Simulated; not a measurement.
# CaTiO3 (model cell, started as cubic perovskite with Ti in the octahedra): following an unstable mode, part 3 of 3

Which phase does CaTiO3 (model cell, started as cubic perovskite with Ti in the octahedra) fall into along its unstable mode, and how much energy does it gain?

DFT LDA, scalar-relativistic, plane waves, PAW; PAW set soft_1.

So far. Step 5 (Energy along the mode, all amplitudes (two of the runs …): The lowest of the steps tried is at 0.45 Å, 48.4 meV/atom below the parent; the bottom of the well need not coincide with a step. Step 7 (The new phase in its own primitive cell): The largest force component left is 0.25 meV/Å and the pressure is 0.004 GPa, within the tolerances set. The cell now holds 10.73 Å³/atom. The relaxed cell has a = 5.279, c = 15.402 Å (conventional setting).

## (8) Modes of the new phase

A relaxed structure may still be a saddle point, so its zone-centre modes are computed. The response to a homogeneous field gives the Born charges and the dielectric tensor.

input.yaml

```yaml
crystal:
  lattice:
    - [-2.6393388558, 2.6393388558, 7.7012085713]
    - [2.6393388558, -2.6393388558, 7.7012085713]
    - [2.6393388558, 2.6393388558, -7.7012085713]
  atoms:
    - { symbol: Ca, position: [0.75, 0.25, 0.5] }
    - { symbol: Ca, position: [0.25, 0.75, 0.5] }
    - { symbol: Ca, position: [0.0, 0.5, 0.5] }
    - { symbol: Ca, position: [0.5, 0.0, 0.5] }
    - { symbol: Ti, position: [0.6251988978, 0.6251988978, 0.0] }
    - { symbol: Ti, position: [0.1251988978, 0.1251988978, 0.0] }
    - { symbol: Ti, position: [0.8748011022, 0.8748011022, 0.0] }
    - { symbol: Ti, position: [0.3748011022, 0.3748011022, 0.0] }
    - { symbol: O, position: [0.3128839264, 0.8128839264, 0.8753037352] }
    - { symbol: O, position: [0.9375801912, 0.4375801912, 0.1246962648] }
    - { symbol: O, position: [0.6871160736, 0.1871160736, 0.1246962648] }
    - { symbol: O, position: [0.0624198088, 0.5624198088, 0.8753037352] }
    - { symbol: O, position: [0.8128839264, 0.9375801912, 0.5] }
    - { symbol: O, position: [0.4375801912, 0.3128839264, 0.5] }
    - { symbol: O, position: [0.1871160736, 0.0624198088, 0.5] }
    - { symbol: O, position: [0.5624198088, 0.6871160736, 0.5] }
    - { symbol: O, position: [0.75, 0.75, 0.0] }
    - { symbol: O, position: [0.25, 0.25, 0.0] }
    - { symbol: O, position: [0.0, 0.0, 0.0] }
    - { symbol: O, position: [0.5, 0.5, 0.0] }
kpoints:
  mp_grid: { grid: [8, 8, 8] }
hamiltonian:
  xc: lda
  pseudopotentials: { kind: paw, paw: { folder: soft_1 }, xc_functional: pbe }
scf:
  occupations: { method: fixed }
output:
  eigenvalues: true
phonons:
  method: dfpt
  dielectric: true
  rigid_motions: translations
```

Launch:

```
> dft run input.yaml --threads 4 --pin off --max-ram 16384MiB --backend cpu --events-out ev --progress --plain --runs-dir out
```

Numbers of over 12 decimals in the logs are rounded to 6 here.

Output:

```text
[...]
Crystal: 20 atoms, lattice volume = 214.590 Å³
Basis set: ecut = 420 eV, 4169 PW (Γ), exchange–correlation on 120×120×120 points (8 copies of the dense FFT grid, shifted against one another)
Bands: 100, of which v1, the nominal top of the filled ones, is band 80 counted from 1 (79 counted from 0)
Symmetry: 16 space group operations
k-points: 260 of 512 (irreducible under 1 space group operation, time reversal used)
[...]
SCF iter   1: F=—  HF=-23592.700367 eV  |F-HF|=—  |Δ(HF+E_count)|=         —  Δρ=6.06e-2  dr2=7.89e0  ethr=3.10e-3  ⟨swp⟩=5.3  Hψ=83679  notcnv=0  defer=4139
[...]
SCF iter  14: F=-23590.414499 eV  HF=-23590.414499 eV  |F-HF|=7.28e-12  |Δ(HF+E_count)|=  3.64e-11  Δρ=3.73e-8  dr2=2.63e-12  ethr=1.00e-12  ⟨swp⟩=5.6  Hψ=100465  notcnv=0
SCF 1 converged in 14 iterations: F = -23590.414499 eV  dr2 = 2.63e-12
[...]
NSCF: frozen V_eff on 3 k-points
DFPT response loops at Γ: preconditioner auto → Resta (q_TF=auto, 2.598 Å⁻¹)  ε∞=5.3 (no band partly filled); β = 1.00, the filter's whole step (`scf.mixing.beta` (0.50) is not read by the response loops at its default; to damp them type it under 1.00, their step now; it binds the ground state too); Broyden in place of MSR1
── the response to a field inside a basis, on 8×8×8 k-points: an SCF that follows is theirs, and a resumed run solves both again ──
Bands: 81, of which v1, the nominal top of the filled ones, is band 80 counted from 1 (79 counted from 0)
k-points: 56 of 512
[...]
Eigensolver: Dense (56 Hₖ)
SCF iter   1: F=—  HF=-23590.009606 eV  |F-HF|=—  |Δ(HF+E_count)|=         —  Δρ=4.06e-4  dr2=1.39e-4  ethr=1.00e-1
[...]
SCF iter   5: F=-23590.009602 eV  HF=-23590.009602 eV  |F-HF|=4.65e-8  |Δ(HF+E_count)|=   1.28e-7  Δρ=6.22e-6  dr2=6.44e-8  ethr=1.58e-10
SCF 1 converged in 5 iterations: F = -23590.009602 eV  dr2 = 6.44e-8
[...]
SCF converged after 14 iterations
Free energy (F): -23590.414499 eV
[...]
Internal energy: -23590.414499 eV  (E = F + TS)
E sigma→0 (E₀):  -23590.414499 eV
Fermi energy:    9.499262 eV
[...]
--- Band table (eV; the first three rows and the last of 260) ---
  k-point 0: bands = [... 76 lower, 9.2987, 9.2987, 9.4458, 9.4458, 11.6508, 11.6508, 11.9409, 12.0613, ... 16 higher]
  k-point 1: bands = [... 76 lower, 9.0495, 9.0602, 9.1001, 9.2760, 11.6791, 11.9840, 12.2907, 12.3818, ... 16 higher]
  k-point 2: bands = [... 76 lower, 8.9131, 8.9692, 8.9940, 9.0775, 11.7431, 12.6857, 12.9452, 12.9943, ... 16 higher]
  k-point 259: bands = [... 76 lower, 9.3879, 9.3879, 9.4993, 9.4993, 11.9944, 12.0038, 12.5702, 12.5702, ... 16 higher]
--- Phonons (Γ-DFPT): 12 representative perturbations + reference, on 260 of 512 k-points (Σ response iterations 50) ---
  k mesh reduced under 1 symmetry operation, with k and −k counted as one. Each operation leaves every solved perturbation unchanged. A smaller set is not considered because the run solves the response to a homogeneous field
  ASR residual: 5.124e-5 → 0.000e0 eV/Å²; symmetrization residual: 1.506e-5 eV/Å²
  ASR residual per site (eV/Å²): 4.25e-5 4.25e-5 3.61e-5 3.61e-5 2.27e-5 2.27e-5 2.27e-5 2.27e-5 1.31e-5 1.31e-5 1.31e-5 1.31e-5 1.31e-5 1.31e-5 1.31e-5 1.31e-5 1.22e-5 1.22e-5 5.12e-5 5.12e-5
  Γ frequencies (cm⁻¹): -47.91 -47.91 -38.99 -38.99 0.00 0.00 0.00 91.46 91.46 117.87 117.87 136.09 136.09 148.80 148.80 152.84 174.09 180.21 180.21 184.11 193.41 193.41 237.47 240.75 240.75 245.36 270.76 270.76 291.22 296.08 298.45 298.45 309.07 312.64 316.40 316.57 318.23 402.30 402.30 402.73 402.73 473.84 473.84 476.26 476.52 476.52 478.08 524.30 524.30 540.57 545.26 545.26 545.87 553.49 553.83 561.83 580.56 799.18 834.75 837.17
  ε∞ (high-frequency dielectric tensor):
        6.350082     0.000000     0.000000
        0.000000     6.350082    -0.000000
        0.000000    -0.000000     6.353699
  softest optical mode at Γ: -47.91 cm⁻¹; the repairs (sum rule, projections) moved no ω² at Γ by more than (4.03 cm⁻¹)²
  Born effective charges Z* (e; rows j = field, columns β = displacement):
    site 0:
         2.37816    0.00000    0.00000
         0.00000    2.37816   -0.00000
         0.00000   -0.00000    2.65411
    site 1:
         2.37816    0.00000    0.00000
         0.00000    2.37816   -0.00000
         0.00000   -0.00000    2.65411
    site 2:
         2.46863    0.25282    0.00000
         0.25282    2.46863    0.00000
        -0.00000   -0.00000    2.75217
    site 3:
         2.46863   -0.25282    0.00000
        -0.25282    2.46863    0.00000
        -0.00000   -0.00000    2.75217
    site 4:
         7.02726   -0.82381    0.00000
         0.82381    7.02726   -0.00000
         0.00000   -0.00000    7.09660
    site 5:
         7.02726    0.82381    0.00000
        -0.82381    7.02726   -0.00000
         0.00000   -0.00000    7.09660
    site 6:
         7.02726    0.82381    0.00000
        -0.82381    7.02726   -0.00000
         0.00000   -0.00000    7.09660
    site 7:
         7.02726   -0.82381    0.00000
         0.82381    7.02726   -0.00000
         0.00000   -0.00000    7.09660
    site 8:
        -3.75712    1.78925   -0.00175
         1.78925   -3.75712   -0.00175
        -0.00351   -0.00351   -2.11300
    site 9:
        -3.75712    1.78925    0.00175
         1.78925   -3.75712    0.00175
         0.00351    0.00351   -2.11300
    site 10:
        -3.75712    1.78925   -0.00175
         1.78925   -3.75712   -0.00175
        -0.00351   -0.00351   -2.11300
    site 11:
        -3.75712    1.78925    0.00175
         1.78925   -3.75712    0.00175
         0.00351    0.00351   -2.11300
    site 12:
        -3.75712   -1.78925    0.00175
[...]
site 13:
[...]
site 14:
[...]
site 15:
[...]
site 16:
[...]
site 17:
[...]
site 18:
[...]
site 19:
[...]
Z* charge neutrality: 3.554e-2 e pre-enforcement
  solved inside a basis spanned on kpoints, on 8×8×8 k-points, taken by the longest dipole's decay: ε∞ is read to err by 3.0e-2, Z* by 7.4e-2 e (field_mesh: kpoints solves on kpoints); Z* is corrected for what the basis lacks
  optical modes at Γ without the LO–TO term, one row a degenerate level:
      ω (cm⁻¹)  modes    IR ((D/Å)²/amu)
[...]
optical modes at Γ + LO–TO along q̂ = [1.0000, 0.0000, 0.0000]:
      ω (cm⁻¹)  modes    IR ((D/Å)²/amu)
[...]
optical modes at Γ + LO–TO along q̂ = [0.0000, 1.0000, 0.0000]:
      ω (cm⁻¹)  modes    IR ((D/Å)²/amu)
[...]
optical modes at Γ + LO–TO along q̂ = [0.0000, 0.0000, 1.0000]:
      ω (cm⁻¹)  modes    IR ((D/Å)²/amu)
[...]
478.70      1            31.4050
        524.30      2             0.0000
        540.57      1             0.0000
        545.26      2           138.3965
        545.87      1             0.0000
        553.49      1             0.0000
        553.83      1             0.0000
        561.83      1             0.0000
        798.70      1             6.0869
        821.07      1           306.9789
        834.75      1             0.0000
        837.17      1             0.0000
```

The job ended after 33 min (4 threads of AMD EPYC 9R45, shared host; peak memory 11 GiB; 2.2 h of CPU time).

Numbers from this step:

- sum-rule residual before enforcement: 5.12e-5 eV/Å²
- miss of the charge sum rule: 0.03554 e
- estimated error of the dielectric tensor: 0.02966
- estimated error of the Born charges: 0.07433 e
- point group: 4/mmm
- highest optical mode at the zone centre (no LO-TO term): 837.2 cm⁻¹
- lowest optical zone-centre mode: -47.91 cm⁻¹
- mean high-frequency dielectric constant: 6.351
- largest Born charge (third of the trace): 7.050 e
- top of the zone-centre spectrum with the field: 837.2 cm⁻¹

Without the LO-TO term. Patterns of degenerate modes are one choice out of their space. The modes at Γ (shares of kinetic energy by element, %) (negative means imaginary); the lowest 24 and highest 6 of 60:

```
mode  frequency (cm⁻¹)  symmetry  Ca %  Ti %  O %
   1             -47.9        Eu    39    11   50
   2             -47.9        Eu    39    11   50
   3             -39.0        Eu    36     1   63
   4             -39.0        Eu    36     1   63
   5               0.0  acoustic    29    35   35
   6               0.0  acoustic    29    35   35
   7               0.0  acoustic    29    35   35
   8              91.5        Eg    38     0   62
   9              91.5        Eg    38     0   62
  10             117.9        Eu    73     3   24
  11             117.9        Eu    73     3   24
  12             136.1        Eg     3    80   17
  13             136.1        Eg     3    80   17
  14             148.8        Eg    25    29   46
  15             148.8        Eg    25    29   46
  16             152.8       A2u     0    50   50
  17             174.1       B1u    79     0   21
  18             180.2        Eu    46    18   36
  19             180.2        Eu    46    18   36
  20             184.1       B2g    84     0   16
  21             193.4        Eu    49    44    7
  22             193.4        Eu    49    44    7
  23             237.5       A2u    71    14   15
  24             240.8        Eg    29     2   69
  55             553.8       A1g     0    55   45
  56             561.8       B1g     0     0  100
  57             580.6       A2u     0     0  100
  58             799.2       A2u     2     0   98
  59             834.8       A1u     0     1   99
  60             837.2       A2g     0     1   99
```

Displacements in mode 2 (-47.9 cm⁻¹), the largest set to 1:
```
Ca1  0.13  0.22  0.00
Ca2  0.13  0.22  0.00
Ca3 -0.15  0.34  0.00
Ca4  0.90  0.95  0.00
Ti5  0.32  0.12  0.00
Ti6 -0.05  0.34  0.00
Ti7 -0.05  0.34  0.00
Ti8  0.32  0.12  0.00
O9  -0.27 -0.47 -0.04
O10 -0.27 -0.47  0.04
O11 -0.27 -0.47 -0.04
O12 -0.27 -0.47  0.04
O13 -0.29 -0.48 -0.01
O14 -0.29 -0.48  0.01
O15 -0.29 -0.48 -0.01
O16 -0.29 -0.48  0.01
```

Displacements in mode 53 (545.9 cm⁻¹), the largest set to 1:
```
Ca1  0.00  0.00  0.00
Ca2  0.00  0.00  0.00
Ca3  0.00  0.00  0.00
Ca4  0.00  0.00  0.00
Ti5  0.00  0.00  0.01
Ti6  0.00  0.00 -0.01
Ti7  0.00  0.00  0.01
Ti8  0.00  0.00 -0.01
O9   0.19 -0.19  0.00
O10 -0.19  0.19  0.00
O11 -0.19  0.19  0.00
O12  0.19 -0.19  0.00
O13  0.19  0.19  0.00
O14 -0.19 -0.19  0.00
O15 -0.19 -0.19  0.00
O16  0.19  0.19  0.00
```

Optical modes at the zone centre, without and with the macroscopic field of the longitudinal modes; each column is sorted by frequency, so a row need not hold one and the same mode. Modes with and without the field, by row, the first 40 of 57 rows:

```
rank among optical modes  no field (cm⁻¹)  q along (1, 0, 0) (cm⁻¹)  q along (0, 0, 1) (cm⁻¹)
                       1            -47.9                     -47.9                     -47.9
                       2            -47.9                       -39                     -47.9
                       3              -39                       -39                       -39
                       4              -39                      91.5                       -39
                       5             91.5                      91.5                      91.5
                       6             91.5                      99.1                      91.5
                       7            117.9                     117.9                     117.9
                       8            117.9                     136.1                     117.9
                       9            136.1                     136.1                     136.1
                      10            136.1                     148.8                     136.1
                      11            148.8                     148.8                     148.8
                      12            148.8                     152.8                     148.8
                      13            152.8                     172.2                     174.1
                      14            174.1                     174.1                     180.2
                      15            180.2                     180.2                     180.2
                      16            180.2                     183.4                     184.1
                      17            184.1                     184.1                     193.4
                      18            193.4                     193.4                     193.4
                      19            193.4                     237.5                     231.3
                      20            237.5                     240.8                     240.8
                      21            240.8                     240.8                     240.8
                      22            240.8                     245.4                     245.2
                      23            245.4                     263.1                     270.8
                      24            270.8                     270.8                     270.8
                      25            270.8                     291.2                     291.2
                      26            291.2                     296.1                       296
                      27            296.1                     297.3                     298.4
                      28            298.4                     298.4                     298.4
                      29            298.4                     309.1                     309.1
                      30            309.1                     312.6                     312.6
                      31            312.6                     316.4                     316.4
                      32            316.4                     316.6                     316.6
                      33            316.6                     318.2                     318.2
                      34            318.2                     390.3                     402.3
                      35            402.3                     402.3                     402.3
                      36            402.3                     402.7                     402.7
                      37            402.7                     402.7                     402.7
                      38            402.7                     450.8                     473.8
                      39            473.8                     473.8                     473.8
                      40            473.8                     473.8                     476.3
```

Born charge (rows field, columns displacement) (e), principal values of the symmetric part by kind of site:

```
atom  atoms with these values    low  middle   high   mean
 Ca1                        2   2.38    2.38   2.65   2.47
 Ca3                        2   2.22    2.72   2.75   2.56
 Ti5                        4   7.03    7.03   7.10   7.05
  O9                        8  -5.55   -2.11  -1.97  -3.21
 O17                        2  -5.55   -1.93  -1.93  -3.14
 O19                        2  -5.60   -1.94  -1.94  -3.16
```

In full for O19:

```
-1.94 -0.11  0.00
 0.11 -1.94  0.00
 0.00  0.00 -5.60
```

High-frequency dielectric tensor:

```
6.35 0.00 0.00
0.00 6.35 0.00
0.00 0.00 6.35
```

Transverse modes; imaginary modes are left out. Infrared lines, with heights relative to the strongest:

```
position (cm⁻¹)  lines merged  relative intensity
            118             1                  34
            153             1                 100
            180             1                 3.9
            193             1                  28
            238             1                 8.3
            245             1                 0.4
            271             1                  10
            296             1                 0.1
            298             1                 1.5
            402             1                 5.3
            476             2                 2.3
            545             1                  56
            581             1                  30
```

Before it was imposed, the acoustic sum rule was missed by 5.1e-5 eV/Å² and the charge sum rule by 0.036 e. The charge miss is large and points to the mesh or the basis. The lowest optical mode is imaginary, 47.9i cm⁻¹, so the energy falls along it.

## (9) The phases reached

The phases reached along the modes that were followed are set side by side.

Energies are those of the first relaxation, on the mesh of the frozen mode; space group, volume and gap are those of the last relaxation. Phases, by row:

```
                   mode frozen in  space group  energy from parent (meV/atom)  volume (Å³/atom)  gap on mesh (eV)  lowest zone-centre optical mode (cm⁻¹)  largest shift (Å)
                           parent        Pm-3m                              0             11.01             1.886                                       –                  –
q = (-0.5, -0.5, -0.5), 221i cm⁻¹       I4/mcm                         -61.17             10.72             2.384                                  -107.4              0.471
q = (-0.5, -0.5, -0.5), 221i cm⁻¹         R-3c                         -64.23             10.76             2.346                                  -119.1              0.389
q = (-0.5, -0.5, -0.5), 221i cm⁻¹         Imma                         -68.26             10.74             2.281                                    59.3              0.477
q = (0.25, -0.5, -0.5), 215i cm⁻¹       I4/mcm                         -56.87             10.73             2.152                                   -47.9              0.465
```

## (10) What came out

```yaml
unstable_mode_of_the_parent: q = (0.25, -0.5, -0.5), 215i cm⁻¹
depth_at_the_lowest_point_sampled: 48.4 meV/atom
largest_atomic_shift_at_that_point: 0.45 Å
space_group_reached_within_0p01_a: I4/mcm
energy_gained_over_the_parent_first_relaxation_on_the_mesh_of_the_frozen_mode: 56.9 meV/atom
volume_per_atom_phase_reached: 10.7 Å³
gap_on_the_k_mesh_phase_reached: 2.15 eV
lowest_optical_zone_centre_mode_phase_reached: -47.9 cm⁻¹
highest_optical_mode_at_the_zone_centre_no_lo_to_term_phase_reached: 837 cm⁻¹
```

What this shows: Along this mode the structure falls into I4/mcm, 56.9 meV/atom below the parent. At the parent's cell the well is 48.41 meV/atom deep on the steps tried, with its lowest point at a shift of 0.45 Å. Relaxing atoms and cell changes the gain by +8.46 meV/atom against the lowest step (energies at zero smearing). The new phase still has an imaginary mode at the zone centre of its cell, so it is a saddle point on the way to a lower structure. Of the 4 patterns followed to their end from this parent, this one ends 11.4 meV/atom above the lowest, Imma. Each path keeps the symmetry of its pattern, so a lower phase may lie along a pattern not tried. The PAW files were made for PBE and serve the other functionals too. The starting cell was built on a prototype and not taken from a measurement, so the phase need not exist.

[Logs are printed without paths, hosts, clocks, repeated set-up lines and the standing remarks that a program may print on its own settings, such as how far it seeks lower states.]

[Hosts, paths, dates, database ids (printed as entryN), source tags and the programs' standing remarks are cut or masked in the printed files.]
